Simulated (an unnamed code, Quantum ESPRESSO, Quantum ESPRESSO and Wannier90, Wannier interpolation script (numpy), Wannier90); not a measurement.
# Berry curvature and Hall response of free-standing triangular Ni monolayer, spacing 2.356 A

How large a transverse current does the Berry curvature of free-standing triangular Ni monolayer, spacing 2.356 A drive, and how does it follow the filling?

Calculated with Quantum ESPRESSO and Wannier90; PBE, plane waves, spinors with spin–orbit coupling; Wannier interpolation.

## Step 1: The structure

The cell holds 1 atom: 1 Ni. Cell: a = 2.356 Å, b = 2.356 Å, c = 14.000 Å, α = 90.0°, β = 90.0°, γ = 120.0°. model lattice. Vacuum lies along c.

Structure file:

```cif
data_structure
_symmetry_space_group_name_H-M 'P 1'
_symmetry_Int_Tables_number 1
_cell_length_a 2.3560
_cell_length_b 2.3560
_cell_length_c 14.0000
_cell_angle_alpha 90.000
_cell_angle_beta 90.000
_cell_angle_gamma 120.000
_cell_volume 67.30
loop_
_atom_site_label
_atom_site_type_symbol
_atom_site_fract_x
_atom_site_fract_y
_atom_site_fract_z
_atom_site_occupancy
Ni1 Ni 0.00000 0.00000 0.50000 1
```

 

## Step 2: The state with spin–orbit coupling

Without spin–orbit coupling the anomalous Hall conductivity of a collinear magnet vanishes, so the run uses two-component states. It also sets the energy scale for the windows of the Wannier step. With the coupling on, the direction of the moments lowers the symmetry and decides which components may be finite.

Starting order: parallel moments, majority spin along (0.00, 0.00, 1.00).

File scf.in:

```
&control
  calculation = 'scf', prefix = 'w', outdir = './tmp', pseudo_dir = './pseudo'
/
&system
  ibrav = 0, nat = 1, ntyp = 1
  ecutwfc = 83
  occupations = 'smearing', smearing = 'fd', degauss = 0.003675
  nbnd = 29
  noncolin = .true., lspinorb = .true.
  starting_magnetization(1) = 0.083, angle1(1) = 0.0000, angle2(1) = 0.0000
/
&electrons
  conv_thr = 1e-09, mixing_beta = 0.4, mixing_mode = 'plain', electron_maxstep = 100
/
CELL_PARAMETERS angstrom
 2.35600000 0.00000000 0.00000000
 -1.17800000 2.04035600 0.00000000
 0.00000000 0.00000000 14.00000000
ATOMIC_SPECIES
 Ni 1.0 Ni.upf
ATOMIC_POSITIONS crystal
 Ni 0.00000000 0.00000000 0.50000000
K_POINTS automatic
 10 10 1 0 0 0
```

Run with:

```console
> OMP_NUM_THREADS=1 mpirun -n 2 pw.x -nk 2 -in scf.in > scf.out
```

Output:

```text
[excerpt: banner, timings and solver notes left out]
Program PWSCF v.7.5 starts
     bravais-lattice index     =            0
     lattice parameter (alat)  =       4.4522  a.u.
     unit-cell volume          =     454.1569 (a.u.)^3
     number of atoms/cell      =            1
     number of atomic types    =            1
     number of electrons       =        18.00
     number of Kohn-Sham states=           29
     kinetic-energy cutoff     =      83.0000  Ry
     charge density cutoff     =     332.0000  Ry
     scf convergence threshold =      1.0E-09
     mixing beta               =       0.4000
     number of iterations used =            8  plain     mixing
     Exchange-correlation= PBE
                           (   1   4   3   4   0   0   0)
     Noncollinear calculation with spin-orbit
     celldm(1)=   4.452195  celldm(2)=   0.000000  celldm(3)=   0.000000
     celldm(4)=   0.000000  celldm(5)=   0.000000  celldm(6)=   0.000000
     crystal axes: (cart. coord. in units of alat)
               a(1) = (   1.000000   0.000000   0.000000 )
               a(2) = (  -0.500000   0.866025   0.000000 )
               a(3) = (   0.000000   0.000000   5.942275 )
     reciprocal axes: (cart. coord. in units 2 pi/alat)
               b(1) = (  1.000000  0.577350 -0.000000 )
               b(2) = (  0.000000  1.154700  0.000000 )
               b(3) = (  0.000000 -0.000000  0.168286 )
     PseudoPot. # 1 for Ni read from file:
     ./pseudo/Ni.upf
     Pseudo is Norm-conserving + core correction, Zval = 18.0
     Generated using ONCVPSP code by D. R. Hamann
     atomic species   valence    mass     pseudopotential
     Ni               18.00     1.00000     Ni( 1.00)
     24 Sym. Ops., with inversion, found
   Cartesian axes
     site n.     atom                  positions (alat units)
         1        Ni     tau(   1) = (   0.0000000   0.0000000   2.9711375  )
     number of k points=    14  Fermi-Dirac smearing, width (Ry)=  0.0037
                       cart. coord. in units 2pi/alat
        k(    1) = (   0.0000000   0.0000000   0.0000000), wk =   0.0100000
        k(    2) = (   0.0000000   0.1154700   0.0000000), wk =   0.0600000
        k(    3) = (   0.0000000   0.2309401   0.0000000), wk =   0.0600000
        k(    4) = (   0.0000000   0.3464101   0.0000000), wk =   0.0600000
        k(    5) = (   0.0000000   0.4618802   0.0000000), wk =   0.0600000
        k(    6) = (   0.0000000  -0.5773502   0.0000000), wk =   0.0300000
        k(    7) = (   0.1000000   0.1732051   0.0000000), wk =   0.0600000
        k(    8) = (   0.1000000   0.2886751   0.0000000), wk =   0.1200000
[... cut ...]
          k = 0.2000 0.3464 0.0000 (  5799 PWs)   bands (ev):
  -104.8477-103.9910 -66.5665 -66.1798 -64.6695 -64.1171 -63.7738 -63.6150
    -4.5012  -4.2616  -4.0571  -4.0098  -3.8392  -3.0730  -2.8227  -2.4297
    -1.9914  -1.6013  -0.8059  -0.3108   4.5937   4.6293   7.5538   7.6321
     8.8196   8.8949   9.0525   9.0879  12.2338
          k = 0.2000 0.4619 0.0000 (  5773 PWs)   bands (ev):
  -104.8383-103.9814 -66.5950 -66.1958 -64.7076 -64.1304 -63.8127 -63.6137
    -4.7660  -4.2097  -4.1530  -3.4312  -3.1506  -3.0872  -2.8953  -2.2691
    -1.8776  -1.7712   1.5172   1.7776   7.0738   7.0841   9.2387   9.2877
    10.2349  10.2760  11.3339  11.4127  11.5620
          k = 0.2000 0.5774 0.0000 (  5764 PWs)   bands (ev):
  -104.8348-103.9778 -66.6058 -66.2019 -64.7221 -64.1350 -63.8278 -63.6131
    -4.8805  -4.3227  -4.1834  -3.1893  -3.1764  -3.0419  -2.4548  -2.2638
    -1.9926  -1.7411   3.6124   3.7324   6.6093   6.7690   9.3981   9.4599
    11.2350  11.2576  12.3133  12.3519  13.1125
          k = 0.3000 0.5196 0.0000 (  5784 PWs)   bands (ev):
  -104.8334-103.9764 -66.6088 -66.2037 -64.7289 -64.1319 -63.8396 -63.6134
    -4.3123  -3.9653  -3.7294  -3.7227  -3.4899  -3.1578  -2.9095  -2.3943
    -2.1933  -1.7320   4.4795   4.6358   8.0138   8.1219   9.3081   9.3740
     9.7740   9.8113  13.0017  13.0817  13.2417
     the Fermi energy is    -1.5126 ev
!    total energy              =    -335.44821344 Ry
     estimated scf accuracy    <          6.4E-11 Ry
     smearing contrib. (-TS)   =      -0.00146370 Ry
     internal energy E=F+TS    =    -335.44674974 Ry
     The total energy is F=E-TS. E is the sum of the following terms:
     one-electron contribution =   -1015.83581642 Ry
     hartree contribution      =     506.86131081 Ry
     xc contribution           =     -42.75195650 Ry
     ewald contribution        =     216.27971238 Ry
     total magnetization       =     0.00    -0.00     0.72 Bohr mag/cell
     absolute magnetization    =     0.90 Bohr mag/cell
     convergence has been achieved in  13 iterations
     XML data file, charge density, pseudopotentials, collected wavefunctions
     Called by init_run:
     Called by electrons:
     Called by c_bands:
     Called by *egterg:
     Called by h_psi:
                                        0.00s GPU  (     384 calls)
     General routines
     Parallel routines
=------------------------------------------------------------------------------=
   JOB DONE.
=------------------------------------------------------------------------------=
=------------------------------------------------------------------------------=
   JOB DONE.
=------------------------------------------------------------------------------=
```

The job ended after 33 s (2 MPI ranks of Arm Neoverse V2, shared host).

Numbers from this step:

- Fermi energy: -1.513 eV
- magnetization: 0, 0, 0.72 μB
- absolute magnetization: 0.9 μB

Spin moment in the sphere by atom:

| atom | x (μB) | y (μB) | z (μB) | size |
| --- | --- | --- | --- | --- |
| Ni1 | 0.000 | 0.000 | 0.801 | 0.801 |

The run ends ferromagnetic, in the typed pattern.

## Step 3: Reference path

A path that lies mostly off the mesh serves as the test of the interpolation.

File bands.in:

```
&control
  calculation = 'bands', prefix = 'w', outdir = './tmp', pseudo_dir = './pseudo', verbosity = 'low'
/
&system
  ibrav = 0, nat = 1, ntyp = 1
  ecutwfc = 83
  occupations = 'smearing', smearing = 'fd', degauss = 0.003675
  nbnd = 29
  noncolin = .true., lspinorb = .true.
  starting_magnetization(1) = 0.083, angle1(1) = 0.0000, angle2(1) = 0.0000
/
&electrons
  conv_thr = 1e-09, mixing_beta = 0.4, mixing_mode = 'plain', electron_maxstep = 100, diago_full_acc = .true.
/
CELL_PARAMETERS angstrom
 2.35600000 0.00000000 0.00000000
 -1.17800000 2.04035600 0.00000000
 0.00000000 0.00000000 14.00000000
ATOMIC_SPECIES
 Ni 1.0 Ni.upf
ATOMIC_POSITIONS crystal
 Ni 0.00000000 0.00000000 0.50000000
K_POINTS crystal_b
4
 0.00000000 0.00000000 0.00000000 10
 0.49999999 0.00000002 0.00000000 10
 0.33333332 0.33333336 0.00000000 10
 0.00000000 0.00000000 0.00000000 10
```

Run with:

```console
> OMP_NUM_THREADS=1 mpirun -n 2 pw.x -nk 2 -in bands.in > bands.out
```

Output:

```text
[excerpt: banner, timings and solver notes left out]
[banner, memory and clock lines left out]
     bravais-lattice index     =            0
     lattice parameter (alat)  =       4.4522  a.u.
     unit-cell volume          =     454.1569 (a.u.)^3
     number of atoms/cell      =            1
     number of atomic types    =            1
     number of electrons       =        18.00
     number of Kohn-Sham states=           29
     kinetic-energy cutoff     =      83.0000  Ry
     charge density cutoff     =     332.0000  Ry
     Exchange-correlation= PBE
[...]
-2.5048  -2.3058  -1.4811  -1.0487  -0.4498  -0.3485   3.4903   3.5528
     4.4666   4.5592   5.0349   5.0599   7.8423
          k = 0.0000 0.0000 0.0000 (  5849 PWs)   bands (ev):
  -104.8843-104.0287 -66.4532 -66.1201 -64.5187 -64.0557 -63.6234 -63.6190
    -7.6452  -7.6186  -3.7361  -3.5459  -3.4300  -3.0905  -2.9954  -2.8029
    -2.3575  -2.2557  -1.0884  -0.9876  -0.8641  -0.7206   3.3749   3.4369
     4.3364   4.4310   4.9214   4.9459   7.7116
     XML data file, pseudopotentials, collected wavefunctions
                                        0.00s GPU  (     803 calls)
                                        0.00s GPU  (     803 calls)
```

The job ended after 40 s (2 MPI ranks).

## Step 4: Non-self-consistent run

This interface needs every point of a uniform mesh, without symmetry, and many empty states for the outer window.

File nscf.in:

```
&control
  calculation = 'nscf', prefix = 'w', outdir = './tmp', pseudo_dir = './pseudo', verbosity = 'low'
/
&system
  ibrav = 0, nat = 1, ntyp = 1
  ecutwfc = 83
  occupations = 'smearing', smearing = 'fd', degauss = 0.003675
  nbnd = 89
  noncolin = .true., lspinorb = .true.
  starting_magnetization(1) = 0.083, angle1(1) = 0.0000, angle2(1) = 0.0000
  nosym = .true., noinv = .true.
/
&electrons
  conv_thr = 1e-09, mixing_beta = 0.4, mixing_mode = 'plain', electron_maxstep = 100, diago_full_acc = .true.
/
CELL_PARAMETERS angstrom
 2.35600000 0.00000000 0.00000000
 -1.17800000 2.04035600 0.00000000
 0.00000000 0.00000000 14.00000000
ATOMIC_SPECIES
 Ni 1.0 Ni.upf
ATOMIC_POSITIONS crystal
 Ni 0.00000000 0.00000000 0.50000000
K_POINTS crystal
49
 0.0000000000 0.0000000000 0.0000000000 0.02040816
 0.0000000000 0.1428571429 0.0000000000 0.02040816
 0.0000000000 0.2857142857 0.0000000000 0.02040816
 ... (the rest of the uniform mesh)
```

Run with:

```console
> OMP_NUM_THREADS=1 mpirun -n 2 pw.x -nk 2 -in nscf.in > nscf.out
```

Output:

```text
[excerpt: banner, timings and solver notes left out]
[banner, memory and clock lines left out]
     bravais-lattice index     =            0
     lattice parameter (alat)  =       4.4522  a.u.
     unit-cell volume          =     454.1569 (a.u.)^3
     number of atoms/cell      =            1
     number of atomic types    =            1
     number of electrons       =        18.00
     number of Kohn-Sham states=           89
     kinetic-energy cutoff     =      83.0000  Ry
     charge density cutoff     =     332.0000  Ry
[...]
27.4231  27.4558  27.6482  27.6783  30.1459  30.2218  30.3027  30.3470
    30.3810  30.4390  30.4772  30.5402  30.8694  30.9011  31.0574  31.1090
    31.6002  31.6154  34.4825  34.5288  35.4551  35.5473  35.8312  35.9302
    36.0579  36.1054  36.3755  36.5077  37.4350  37.4806  37.9540  38.0010
    40.1779
     the Fermi energy is    -1.5725 ev
     (compare with:    -1.5126 eV, computed in scf)
     XML data file, pseudopotentials, collected wavefunctions
                                        0.00s GPU  (    1262 calls)
                                        0.00s GPU  (    1262 calls)
```

Elapsed: 5 min, on 2 MPI ranks.

## Step 5: The interface to Wannier90

Overlaps between neighbouring points give spreads and the position operator; the spin matrices serve the spin current.

File pw2wan.in:

```
&inputpp
  outdir = './tmp', prefix = 'w', seedname = 'w'
  write_mmn = .true., write_amn = .true., write_spn = .true., spn_formatted = .true.
/
```

Run with:

```console
> OMP_NUM_THREADS=1 mpirun -n 2 pw2wannier90.x -in pw2wan.in > pw2wannier90.out
```

Output:

```text
[excerpt: banner, timings and solver notes left out]
[banner, memory and clock lines left out]
     Reading nscf_save data
     ./tmp/w.save/
     IMPORTANT: XC functional enforced from input :
     Exchange-correlation= PBE
                           (   1   4   3   4   0   0   0)
     Any further DFT definition will be discarded
     Please, verify this is what you really want
     Reading collected, re-writing distributed wavefunctions
      Spin CASE ( non-collinear )
  Wannier mode is: standalone
  -----------------
  *** Reading nnkp
  -----------------
[...]
0.000000    0.000000    2.971138  1  1  1    1.000000
[... cut ...]
  *** Compute  A projections
  Number of local k points =       49
  AMN calculated
  ---------------
  *** Compute  M
  ---------------
  Number of local k points =       49
  MMN calculated
  ------------------
  *** Compute  Spin
  ------------------
  Number of local k points =       49
  SPIN calculated
  *** Orbital terms are not computed
  *** SHC terms are not computed
  ----------------
  *** Write bands
  ----------------
  *** Plot info is not printed
  *** Parity info is not printed
  ------------
  *** Stop pp
  ------------
     Internal routines:
     Internal routines:
```

Elapsed: 50 s, on 2 MPI ranks; 1.7 min of CPU time.

## Step 6: Subspace and localisation

Wannier90 first disentangles the subspace, then fixes the gauge.

File w.win:

```
num_wann = 18
num_bands = 81
exclude_bands = 1-8
dis_win_max = 35.11
dis_froz_max = 1.49
dis_num_iter = 200
dis_conv_tol = 1e-7
dis_mix_ratio = 0.8
num_iter = 200
conv_tol = 1e-6
conv_window = 4
num_print_cycles = 50
guiding_centres = true
spinors = true
spn_formatted = true
write_u_matrices = true
begin projections
f=0.000000,0.000000,0.500000:s;p;d
end projections
begin unit_cell_cart
ang
 2.35600000 0.00000000 0.00000000
 -1.17800000 2.04035600 0.00000000
 0.00000000 0.00000000 14.00000000
end unit_cell_cart
begin atoms_frac
Ni 0.00000000 0.00000000 0.50000000
end atoms_frac
mp_grid = 7 7 1
begin kpoints
 0.0000000000 0.0000000000 0.0000000000
 0.0000000000 0.1428571429 0.0000000000
 0.0000000000 0.2857142857 0.0000000000
 ... (the rest of the uniform mesh)
end kpoints
```

Run with:

```console
> OMP_NUM_THREADS=1 mpirun -n 2 wannier90.x w > wannier90.out
```

Output:

```text
[excerpt: banners, tables of k-points and intermediate centres left out]
                                    SYSTEM
                                    ------
                              Lattice Vectors (Ang)
                    a_1     2.356000   0.000000   0.000000
                    a_2    -1.178000   2.040356   0.000000
                    a_3     0.000000   0.000000  14.000000
                   Unit Cell Volume:      67.29910  (Ang^3)
                        Reciprocal-Space Vectors (Ang^-1)
                    b_1     2.666887   1.539728  -0.000000
                    b_2     0.000000   3.079455   0.000000
                    b_3     0.000000  -0.000000   0.448799
 *----------------------------------------------------------------------------*
 |   Site       Fractional Coordinate          Cartesian Coordinate (Ang)     |
 +----------------------------------------------------------------------------+
 | ni   1   0.00000   0.00000   0.50000   |    0.00000   0.00000   7.00000    |
 *----------------------------------------------------------------------------*
                                ------------
                                K-POINT GRID
                                ------------
             Grid size =  7 x  7 x  1      Total points =   49
 *---------------------------------- MAIN ------------------------------------*
 |  Number of Wannier Functions               :                18             |
 |  Number of Objective Wannier Functions     :                18             |
 |  Number of input Bloch states              :                81             |
 |  Output verbosity (1=low, 5=high)          :                 1             |
[... cut ...]
 +---------------------------------------------------------------------+<-- DIS
[... further iterations ...]
             <<<      Delta < 1.000E-07  over  3 iterations     >>>
             <<< Disentanglement convergence criteria satisfied >>>
        Final Omega_I    11.94545987 (Ang^2)
 +----------------------------------------------------------------------------+
 Writing checkpoint file w.chk... done
 *------------------------------- WANNIERISE ---------------------------------*
[... further iterations ...]
 Initial State
[... further iterations ...]
    100    -0.332E-02     0.0440847865       15.9535999479       3.44  <-- CONV
    150    -0.107E-03     0.0082999842       15.9049063468       3.89  <-- CONV
    200    -0.177E-04     0.0032930367       15.9029982480       4.34  <-- CONV
 Final State
  WF centre and spread    1  ( -0.007782, -0.002673,  7.755845 )     1.07119360
  WF centre and spread    2  (  0.018922, -0.001236,  6.231910 )     1.08061337
  WF centre and spread    3  ( -0.006801,  0.005982,  6.242508 )     1.07239198
  WF centre and spread    4  (  0.017173,  0.000887,  7.768552 )     1.08287452
  WF centre and spread    5  (  0.579607, -0.036368,  7.002082 )     1.30038725
  WF centre and spread    6  ( -0.594621, -0.006287,  6.998148 )     1.32825446
  WF centre and spread    7  ( -0.247205,  0.518145,  7.006299 )     1.26098011
  WF centre and spread    8  (  0.251692,  0.522041,  6.998846 )     1.26673287
  WF centre and spread    9  ( -0.294178, -0.494399,  6.996807 )     1.27244586
  WF centre and spread   10  (  0.262438, -0.516433,  7.001288 )     1.26619465
  WF centre and spread   11  (  0.003020, -0.000003,  6.996476 )     0.44891777
  WF centre and spread   12  ( -0.008549, -0.000155,  7.001596 )     0.48587651
  WF centre and spread   13  (  0.000054, -0.000571,  6.994822 )     0.44889458
  WF centre and spread   14  (  0.000003,  0.000298,  7.000793 )     0.48521757
  WF centre and spread   15  ( -0.096728, -0.009218,  7.001857 )     0.51630479
  WF centre and spread   16  (  0.118428,  0.000110,  6.999553 )     0.55759423
  WF centre and spread   17  (  0.071615,  0.018469,  7.003251 )     0.48197389
  WF centre and spread   18  ( -0.068706,  0.000732,  6.999435 )     0.47615024
  Sum of centres and spreads ( -0.001619, -0.000679,126.000068 )    15.90299825
         Spreads (Ang^2)       Omega I      =    11.945459873
        ================       Omega D      =     0.053930494
                               Omega OD     =     3.903607881
    Final Spread (Ang^2)       Omega Total  =    15.902998248
 Writing checkpoint file w.chk... done
 *---------------------------------------------------------------------------*
 |                               PLOTTING                                    |
 *---------------------------------------------------------------------------*
 *===========================================================================*
 *===========================================================================*
 All done: wannier90 exiting
```

Numbers from this step:

```yaml
gauge_invariant_spread: 11.95 Å²
diagonal_spread: 0.05393 Å²
off_diagonal_spread: 3.904 Å²
total_spread: 15.90 Å²
```

(Part 1 of 3 ends here.)

[Logs and program files are shortened in this print: banners, set-up blocks, solver, clock and traceback lines can be left out without a mark of their own.]

[Logs are printed without paths, hosts, clocks, repeated set-up lines and the standing remarks that a program may print on its own settings, such as how far it seeks lower states.]

[Hosts, paths, dates, database ids (printed as entryN), source tags and the programs' standing remarks are cut or masked in the printed files.]

[Where a cell is said to come from a database of computed structures, the database is the Materials Project.]

[Lattice constants of own cells that a recipe calls measured were typed without a cited source.]
